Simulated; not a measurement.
# Calculated records

MoSeS monolayer, Janus: from the cell to its phonons. The cell holds 3 atoms: 1 Mo, 1 S and 1 Se. Cell: a = 3.203 Å, b = 3.203 Å, c = 30.400 Å, α = 90.0°, β = 90.0°, γ = 120.0°. It derives from MoSeS. Vacuum lies along c. The calculation used DFT PBEsol, scalar-relativistic, plane waves, PAW; PAW set soft_1, with cutoff 420 eV, 12×12×1 k-mesh, 6×6×1 q-mesh, fixed occupations, PAW set soft 1 in one of its runs. The space group after relaxation (within 0.01 Å) is P3m1, the area per atom is 2.96 Å² and the gap on the k-mesh is 1.70 eV. The highest optical mode at the zone centre (no LO-TO term) is 442 cm⁻¹, the lowest optical zone-centre mode is 207 cm⁻¹ and the largest Born charge (third of the trace) is -1.05 e. The lowest mode on the q mesh (acoustic modes at Γ apart) is 39.7 cm⁻¹ and the highest frequency on the path or at a solved wavevector is 442 cm⁻¹. The zero-point energy per atom is 46.0 meV and the heat capacity at 300 K is 21.9 J/(mol atoms K). The vibrational entropy at 300 K is 25.3 J/(mol atoms K). The imaginary modes on the 6×6×1 q mesh are none. It took 5 runs, 15 min in all on 8 threads of Arm Neoverse V1, shared host (the runs of this entry). The structure is a minimum as far as tested: no mode is imaginary at the 7 irreducible wavevectors of the 6×6×1 mesh, and the softest away from the acoustic zeros lies at 40 cm⁻¹. Without the field, the optical modes at Γ span 207 to 442 cm⁻¹. Values taken over the cell's volume include its vacuum. The program's warnings: phonon interpolation lacks quadrupole term. In a sheet or slab the interpolated bending branch near Γ is rough, since the rotational sum rule isn't imposed. The program warns that the interpolation holds no quadrupole term, so branches close to Γ can be off in this crystal. The PAW files were made for PBE and serve the other functionals too. The starting cell was built on a prototype and not taken from a measurement. These are harmonic frequencies at zero temperature: anharmonic shifts, linewidths and thermal expansion are left out.

[Hosts, paths, dates, database ids (printed as entryN), source tags and the programs' standing remarks are cut or masked in the printed files.]
